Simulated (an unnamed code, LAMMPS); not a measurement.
# Glassy 83P2O5-8BaO-8K2O (mol %) (75 atoms): where an added charge goes, part 2 of 6

Does an extra electron or hole in glassy 83P2O5-8BaO-8K2O (mol %) (75 atoms) stay spread out, or do the atoms trap it?

unnamed code; Kohn-Sham DFT, PBE, PAW (set soft_2), plane waves.

The cell: 20 P, 1 Ba, 2 K and 52 O. The quench rate of 20 K/ps far exceeds what a furnace or splat quench reaches. The network of bonds at the start is that of the classical potential that made the cell. Only the Γ point is sampled, in a cell whose shortest periodic width is 10 Å. No spin–orbit coupling is included.

So far. Step 2 (Single point at the start): The r.m.s. force at the start is 1.7 eV/Å.

## Step 3: Relaxation

With the cell held, the atoms are moved downhill towards a nearby minimum.

Input file input.yaml:

```yaml
crystal:
  lattice:
    - [10.08436, 0.0, 0.0]
    - [0.0, 10.08436, 0.0]
    - [0.0, 0.0, 10.08436]
  atoms:
    [... the 75 atom lines of step 2 ...]
kpoints:
  mp_grid: { grid: [1, 1, 1] }
hamiltonian:
  xc: pbe
scf:
  occupations: { method: fixed }
output:
  forces: true
relax:
  f_tol: 0.05
  max_steps: 120
```

Command:

```
dft run input.yaml --threads 4 --pin off --max-ram 8192MiB --backend cpu --events-out ev --progress --plain --runs-dir out
```

Numbers of over 12 decimals in the logs are rounded to 6 here.

Output:

```text
[...]
Crystal: 75 atoms, lattice volume = 1025.522 Å³
Basis set: ecut = 420 eV, 20005 PW (Γ), exchange–correlation on 144×144×144 points (8 copies of the dense FFT grid, shifted against one another)
Bands: 295, of which v1, the nominal top of the filled ones, is band 220 counted from 1 (219 counted from 0)
Symmetry: 1 space group operations
[...]
k-points: 1
[...]
SCF iter   1: F=—  HF=-53649.016248 eV  |F-HF|=—  |Δ(HF+E_count)|=         —  Δρ=8.56e-3  dr2=1.12e0  ethr=1.77e-3  ⟨swp⟩=7.0  Hψ=1094  notcnv=0  defer=73
[...]
SCF iter   5: F=—  HF=-53648.692140 eV  |F-HF|=—  |Δ(HF+E_count)|=   3.95e-3  Δρ=2.04e-3  dr2=6.17e-2  ethr=1.27e-5  ⟨swp⟩=3.0  Hψ=471  notcnv=0  defer=64
[...]
SCF iter   9: F=—  HF=-53648.679848 eV  |F-HF|=—  |Δ(HF+E_count)|=   3.14e-4  Δρ=1.76e-4  dr2=5.57e-4  ethr=7.95e-7  ⟨swp⟩=2.0  Hψ=306  notcnv=0  defer=64
SCF iter  10: F=-53648.679788 eV  HF=-53648.679800 eV  |F-HF|=1.18e-5  |Δ(HF+E_count)|=   4.83e-5  Δρ=3.16e-5  dr2=1.36e-5  ethr=1.42e-8  ⟨swp⟩=4.0  Hψ=1124  notcnv=0
SCF 1 converged in 10 iterations: F = -53648.679788 eV  dr2 = 1.36e-5
[...]
relax step   1: F+E_penalty+E_count = -53648.67978794 eV  Δ(F+E_penalty+E_count) = +0.000e0 eV  max|allowed force component| = 7.771e0 eV/Å  Δτ_max = 0.0000 Å  (10 SCF iters, dr2 threshold 6.25e-5 eV, accepted)
[... from here on, the SCF cycles and remarks between the steps are left out ...]
relax step   2: F+E_penalty+E_count = -53652.32974811 eV  Δ(F+E_penalty+E_count) = -3.650e0 eV  max|allowed force component| = 6.293e0 eV/Å  Δτ_max = 0.1968 Å  (7 SCF iters, dr2 threshold 1.00e-4 eV, accepted)
relax step   3: F+E_penalty+E_count = -53656.84184066 eV  Δ(F+E_penalty+E_count) = -4.512e0 eV  max|allowed force component| = 1.876e0 eV/Å  Δτ_max = 0.1948 Å  (7 SCF iters, dr2 threshold 1.00e-4 eV, accepted)
relax step   4: F+E_penalty+E_count = -53658.09698640 eV  Δ(F+E_penalty+E_count) = -1.255e0 eV  max|allowed force component| = 1.049e0 eV/Å  Δτ_max = 0.1948 Å  (6 SCF iters, dr2 threshold 1.00e-4 eV, accepted)
relax step   5: F+E_penalty+E_count = -53659.12921490 eV  Δ(F+E_penalty+E_count) = -1.032e0 eV  max|allowed force component| = 9.402e-1 eV/Å  Δτ_max = 0.1949 Å  (6 SCF iters, dr2 threshold 9.78e-5 eV, accepted)
relax step   6: F+E_penalty+E_count = -53659.73984637 eV  Δ(F+E_penalty+E_count) = -6.106e-1 eV  max|allowed force component| = 7.209e-1 eV/Å  Δτ_max = 0.1962 Å  (6 SCF iters, dr2 threshold 1.00e-4 eV, accepted)
relax step   7: F+E_penalty+E_count = -53660.39865546 eV  Δ(F+E_penalty+E_count) = -6.588e-1 eV  max|allowed force component| = 5.053e-1 eV/Å  Δτ_max = 0.1974 Å  (6 SCF iters, dr2 threshold 1.00e-4 eV, accepted)
relax step   8: F+E_penalty+E_count = -53660.86303714 eV  Δ(F+E_penalty+E_count) = -4.644e-1 eV  max|allowed force component| = 5.430e-1 eV/Å  Δτ_max = 0.1950 Å  (6 SCF iters, dr2 threshold 1.00e-4 eV, accepted)
relax step   9: F+E_penalty+E_count = -53661.15941439 eV  Δ(F+E_penalty+E_count) = -2.964e-1 eV  max|allowed force component| = 8.737e-1 eV/Å  Δτ_max = 0.1949 Å  (6 SCF iters, dr2 threshold 1.00e-4 eV, accepted)
relax step  10: F+E_penalty+E_count = -53661.36709598 eV  Δ(F+E_penalty+E_count) = -2.077e-1 eV  max|allowed force component| = 6.041e-1 eV/Å  Δτ_max = 0.1939 Å  (6 SCF iters, dr2 threshold 1.00e-4 eV, accepted)
relax step  11: F+E_penalty+E_count = -53661.50175615 eV  Δ(F+E_penalty+E_count) = -1.347e-1 eV  max|allowed force component| = 3.584e-1 eV/Å  Δτ_max = 0.1814 Å  (6 SCF iters, dr2 threshold 1.00e-4 eV, accepted)
relax step  12: F+E_penalty+E_count = -53661.62815182 eV  Δ(F+E_penalty+E_count) = -1.264e-1 eV  max|allowed force component| = 3.416e-1 eV/Å  Δτ_max = 0.1954 Å  (7 SCF iters, dr2 threshold 4.52e-5 eV, accepted)
relax step  13: F+E_penalty+E_count = -53661.73049990 eV  Δ(F+E_penalty+E_count) = -1.023e-1 eV  max|allowed force component| = 2.664e-1 eV/Å  Δτ_max = 0.0970 Å  (6 SCF iters, dr2 threshold 4.11e-5 eV, accepted)
relax step  14: F+E_penalty+E_count = -53661.81424730 eV  Δ(F+E_penalty+E_count) = -8.375e-2 eV  max|allowed force component| = 4.045e-1 eV/Å  Δτ_max = 0.0792 Å  (6 SCF iters, dr2 threshold 4.32e-5 eV, accepted)
relax step  15: F+E_penalty+E_count = -53661.88785875 eV  Δ(F+E_penalty+E_count) = -7.361e-2 eV  max|allowed force component| = 4.120e-1 eV/Å  Δτ_max = 0.1042 Å  (6 SCF iters, dr2 threshold 9.95e-5 eV, accepted)
relax step  16: F+E_penalty+E_count = -53661.95039325 eV  Δ(F+E_penalty+E_count) = -6.253e-2 eV  max|allowed force component| = 4.869e-1 eV/Å  Δτ_max = 0.1113 Å  (6 SCF iters, dr2 threshold 1.00e-4 eV, accepted)
relax step  17: F+E_penalty+E_count = -53662.01766868 eV  Δ(F+E_penalty+E_count) = -6.728e-2 eV  max|allowed force component| = 3.213e-1 eV/Å  Δτ_max = 0.0728 Å  (6 SCF iters, dr2 threshold 1.00e-4 eV, accepted)
relax step  18: F+E_penalty+E_count = -53662.08702048 eV  Δ(F+E_penalty+E_count) = -6.935e-2 eV  max|allowed force component| = 3.496e-1 eV/Å  Δτ_max = 0.0949 Å  (6 SCF iters, dr2 threshold 4.50e-5 eV, accepted)
relax step  19: F+E_penalty+E_count = -53662.14512861 eV  Δ(F+E_penalty+E_count) = -5.811e-2 eV  max|allowed force component| = 4.465e-1 eV/Å  Δτ_max = 0.0816 Å  (6 SCF iters, dr2 threshold 5.32e-5 eV, accepted)
relax step  20: F+E_penalty+E_count = -53662.20006114 eV  Δ(F+E_penalty+E_count) = -5.493e-2 eV  max|allowed force component| = 2.837e-1 eV/Å  Δτ_max = 0.0588 Å  (6 SCF iters, dr2 threshold 1.00e-4 eV, accepted)
relax step  21: F+E_penalty+E_count = -53662.24594853 eV  Δ(F+E_penalty+E_count) = -4.589e-2 eV  max|allowed force component| = 4.950e-1 eV/Å  Δτ_max = 0.1048 Å  (7 SCF iters, dr2 threshold 3.25e-5 eV, accepted)
relax step  22: F+E_penalty+E_count = -53662.20507869 eV  Δ(F+E_penalty+E_count) = +4.087e-2 eV  max|allowed force component| = 7.090e-1 eV/Å  Δτ_max = 0.1236 Å  (6 SCF iters, dr2 threshold 9.89e-5 eV, rejected (line search))
relax step  23: F+E_penalty+E_count = -53662.31626735 eV  Δ(F+E_penalty+E_count) = -7.032e-2 eV  max|allowed force component| = 3.699e-1 eV/Å  Δτ_max = 0.0618 Å  (10 SCF iters, accepted)
relax step  24: F+E_penalty+E_count = -53662.40560520 eV  Δ(F+E_penalty+E_count) = -8.934e-2 eV  max|allowed force component| = 4.435e-1 eV/Å  Δτ_max = 0.0954 Å  (6 SCF iters, dr2 threshold 7.64e-5 eV, accepted)
relax step  25: F+E_penalty+E_count = -53662.45979890 eV  Δ(F+E_penalty+E_count) = -5.419e-2 eV  max|allowed force component| = 6.483e-1 eV/Å  Δτ_max = 0.1453 Å  (7 SCF iters, dr2 threshold 1.00e-4 eV, accepted)
relax step  26: F+E_penalty+E_count = -53662.40678179 eV  Δ(F+E_penalty+E_count) = +5.302e-2 eV  max|allowed force component| = 1.240e0 eV/Å  Δτ_max = 0.1913 Å  (6 SCF iters, dr2 threshold 1.00e-4 eV, rejected (line search))
relax step  27: F+E_penalty+E_count = -53662.60455523 eV  Δ(F+E_penalty+E_count) = -1.448e-1 eV  max|allowed force component| = 4.400e-1 eV/Å  Δτ_max = 0.0931 Å  (10 SCF iters, accepted)
relax step  28: F+E_penalty+E_count = -53662.74249236 eV  Δ(F+E_penalty+E_count) = -1.379e-1 eV  max|allowed force component| = 5.543e-1 eV/Å  Δτ_max = 0.0940 Å  (6 SCF iters, dr2 threshold 8.92e-5 eV, accepted)
[...]
relax step  56: F+E_penalty+E_count = -53664.09777411 eV  Δ(F+E_penalty+E_count) = +1.433e-2 eV  max|allowed force component| = 2.466e0 eV/Å  Δτ_max = 0.0743 Å  (6 SCF iters, dr2 threshold 1.00e-4 eV, rejected (line search))
relax step  57: F+E_penalty+E_count = -53664.20724781 eV  Δ(F+E_penalty+E_count) = -9.514e-2 eV  max|allowed force component| = 2.946e-1 eV/Å  Δτ_max = 0.0362 Å  (9 SCF iters, accepted)
[...]
relax step  65: F+E_penalty+E_count = -53664.83414248 eV  Δ(F+E_penalty+E_count) = -1.467e-1 eV  max|allowed force component| = 4.531e-1 eV/Å  Δτ_max = 0.1925 Å  (6 SCF iters, dr2 threshold 1.00e-4 eV, accepted)
relax step  66: F+E_penalty+E_count = -53664.90323238 eV  Δ(F+E_penalty+E_count) = -6.909e-2 eV  max|allowed force component| = 4.078e-1 eV/Å  Δτ_max = 0.1910 Å  (6 SCF iters, dr2 threshold 8.11e-5 eV, accepted)
relax step  67: F+E_penalty+E_count = -53664.93344106 eV  Δ(F+E_penalty+E_count) = -3.021e-2 eV  max|allowed force component| = 3.699e-1 eV/Å  Δτ_max = 0.0922 Å  (6 SCF iters, dr2 threshold 6.57e-5 eV, accepted)
relax step  68: F+E_penalty+E_count = -53664.95260613 eV  Δ(F+E_penalty+E_count) = -1.917e-2 eV  max|allowed force component| = 1.890e-1 eV/Å  Δτ_max = 0.0684 Å  (6 SCF iters, dr2 threshold 1.00e-4 eV, accepted)
relax step  69: F+E_penalty+E_count = -53664.96562156 eV  Δ(F+E_penalty+E_count) = -1.302e-2 eV  max|allowed force component| = 2.265e-1 eV/Å  Δτ_max = 0.0306 Å  (6 SCF iters, dr2 threshold 9.32e-6 eV, accepted)
relax step  70: F+E_penalty+E_count = -53664.97785008 eV  Δ(F+E_penalty+E_count) = -1.223e-2 eV  max|allowed force component| = 2.447e-1 eV/Å  Δτ_max = 0.0435 Å  (6 SCF iters, dr2 threshold 1.34e-5 eV, accepted)
relax step  71: F+E_penalty+E_count = -53664.98737271 eV  Δ(F+E_penalty+E_count) = -9.523e-3 eV  max|allowed force component| = 1.998e-1 eV/Å  Δτ_max = 0.0337 Å  (5 SCF iters, dr2 threshold 5.99e-5 eV, accepted)
relax step  72: F+E_penalty+E_count = -53664.99432759 eV  Δ(F+E_penalty+E_count) = -6.955e-3 eV  max|allowed force component| = 9.453e-2 eV/Å  Δτ_max = 0.0519 Å  (6 SCF iters, dr2 threshold 2.66e-5 eV, accepted)
relax step  73: F+E_penalty+E_count = -53664.99894670 eV  Δ(F+E_penalty+E_count) = -4.619e-3 eV  max|allowed force component| = 7.396e-2 eV/Å  Δτ_max = 0.0208 Å  (8 SCF iters, accepted)
relax step  74: F+E_penalty+E_count = -53665.00140375 eV  Δ(F+E_penalty+E_count) = -2.457e-3 eV  max|allowed force component| = 3.957e-2 eV/Å  Δτ_max = 0.0177 Å  (8 SCF iters, accepted)
SCF converged after 8 iterations
Free energy (F): -53665.001404 eV
[...]
Internal energy: -53665.001404 eV  (E = F + TS)
E sigma→0 (E₀):  -53665.001404 eV
Fermi energy:    3.338910 eV
[...]
Σ components = -53665.001404   (vs F -53665.001404, Δ=0.00e0)
--- Forces (eV/Å), atoms counted from 1 ---
  atom   1  P     -0.01806873    -0.00306644     0.00040447
  atom   2  P      0.00554882     0.02806977     0.00955974
  atom   3  P     -0.02296309     0.02444737    -0.03879697
  atom   4  P      0.03076534    -0.00922507    -0.00962948
[...]
atom  75  O     -0.02983387     0.00276381     0.01461430
  max |Σ_I F_I| component: 7.06e-5 eV/Å
--- Relaxed structure (74 steps of the walk, 71 accepted, 0 SCFs on fresh bases) ---
  F+E_penalty+E_count = -53665.00140375 eV   max|allowed force component| = 3.957e-2 eV/Å
  atoms:
    - { symbol: P, position: [0.124221, 0.451021, 0.764508] }
    - { symbol: P, position: [0.426321, 0.585282, 0.129685] }
    - { symbol: P, position: [0.536886, 0.315109, 0.229181] }
    - { symbol: P, position: [0.489393, 0.439567, 0.488116] }
[...]
- { symbol: O, position: [0.483952, 0.323181, 0.595096] }
```

It took 4.2 min on 4 threads of Intel Xeon Platinum 8488C (Sapphire Rapids), shared host; peak memory 1.2 GiB; 15 min of CPU time.

The relaxation converged after 74 steps, 16.3 eV below its start, with a largest force component of 0.040 eV/Å.

(Continued in part 3 of 6.)

[Logs are printed without paths, hosts, clocks, repeated set-up lines and the standing remarks that a program may print on its own settings, such as how far it seeks lower states.]

[Hosts, paths, dates, database ids (printed as entryN), source tags and the programs' standing remarks are cut or masked in the printed files.]
